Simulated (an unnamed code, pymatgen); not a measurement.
## What does CdCu2S4 look like in a diffractometer?

Space group Pm (no. 6), a = 6.1377 Å, b = 3.5689 Å, c = 6.9763 Å, β = 115.14°.

```
site  atom       x    y       z
  1b    Cd  0.6797  1/2  0.5265
  1a    Cu  0.0356    0  0.0753
  1b    Cu  0.3911  1/2  0.8890
  1b     S  0.7780  1/2  0.9173
  1a     S  0.9329    0  0.4242
  1a     S  0.2808    0  0.6610
  1b     S  0.3036  1/2  0.1675
```

A made-up structure: cell and coordinates come from a PBE relaxation of a made-up starting structure.

Predict the lines for Cu Kα1 X-rays, λ = 1.54056 Å, 0° to 40° (lines of intensity 0.1 or more), with isotropic B of 0.99 Å² (Cd), 1.28 Å² (Cu) and 1.78 Å² (S).

| 2θ (°) | d (Å) | I | hkl |
| --- | --- | --- | --- |
| 14.012 | 6.3154 | 6.8 | 001 |
| 15.938 | 5.5562 | 4.1 | 100 |
| 16.148 | 5.4842 | 21.8 | 1 0 -1 |
| 24.929 | 3.5689 | 21.6 | 010 |
| 25.435 | 3.4990 | 71.3 | 101 |
| 25.839 | 3.4452 | 53.1 | 1 0 -2 |
| 28.238 | 3.1577 | 33.3 | 002 |
| 28.708 | 3.1071 | 12.8 | 011 |
| 29.077 | 3.0684 | 46.4 | 2 0 -1 |
| 29.727 | 3.0028 | 100.0 | 110 |
| 29.845 | 2.9913 | 38.5 | 1 1 -1 |
| 32.194 | 2.7781 | 3.4 | 200 |
| 32.629 | 2.7421 | 20.3 | 2 0 -2 |
| 35.913 | 2.4985 | 20.1 | 111 |
| 36.210 | 2.4787 | 51.9 | 1 1 -2 |
| 38.018 | 2.3649 | 13.8 | 012 |
| 38.272 | 2.3498 | 3.7 | 102 |
| 38.666 | 2.3267 | 20.5 | 2 1 -1 |
| 38.740 | 2.3225 | 10.5 | 1 0 -3 |

The strongest lines are 110 at 29.73°, 101 at 25.43° and 1 0 -2 at 25.84°. These are simulated lines (pymatgen; kinematic powder X-ray diffraction, neutral independent atoms without anomalous dispersion, Lorentz-polarisation factor of an unpolarised beam without monochromator).

Intensity goes as |F|² × multiplicity × Lorentz-polarisation factor, with F = Σ f exp(−B s²) × Σ exp 2πi(hx + ky + lz) over the elements, s = sin θ/λ (f in electrons):

| hkl | s (Å⁻¹) | Cd: f·T × phase sum | Cu: f·T × phase sum | S: f·T × phase sum | abs F | m | LP | I |
| --- | --- | --- | --- | --- | --- | --- | --- | --- |
| 110 | 0.167 | 39.84 × (0.43+0.90i) | 23.92 × (1.75-0.41i) | 11.49 × (0.88+0.61i) | 76.5 | 4 | 27.6 | 100.0 |
| 1 0 -1 | 0.091 | 44.89 × (0.57+0.82i) | 27.07 × (-0.03-0.26i) | 14.23 × (-0.43-0.75i) | 26.7 | 2 | 98.4 | 21.7 |
| 100 | 0.090 | 44.96 × (-0.43-0.90i) | 27.11 × (0.20+0.85i) | 14.27 × (0.56+0.53i) | 11.4 | 2 | 101.1 | 4.1 |

For 110, |F| is 57 % of what all atoms in phase would give; for 100 it is 7 %.

Measured cost of the runs behind these results (CdCu2S4), all on 4 threads of Intel Xeon Platinum 8581C at 2.10GHz (Emerald Rapids), shared host:

| program | run | level | atoms | k-mesh | cutoff | wall time |
| --- | --- | --- | --- | --- | --- | --- |
| pymatgen | X-ray powder pattern | – | – | – | – | 1.2 s |
| unnamed code | cell relaxation | PBE, spin-polarised | 7 | 5×7×4 | 420 eV | 3.4 min |

[Logs are printed without paths, hosts, clocks, repeated set-up lines and the standing remarks that a program may print on its own settings, such as how far it seeks lower states.]

[A formula made up here can match a known compound.]
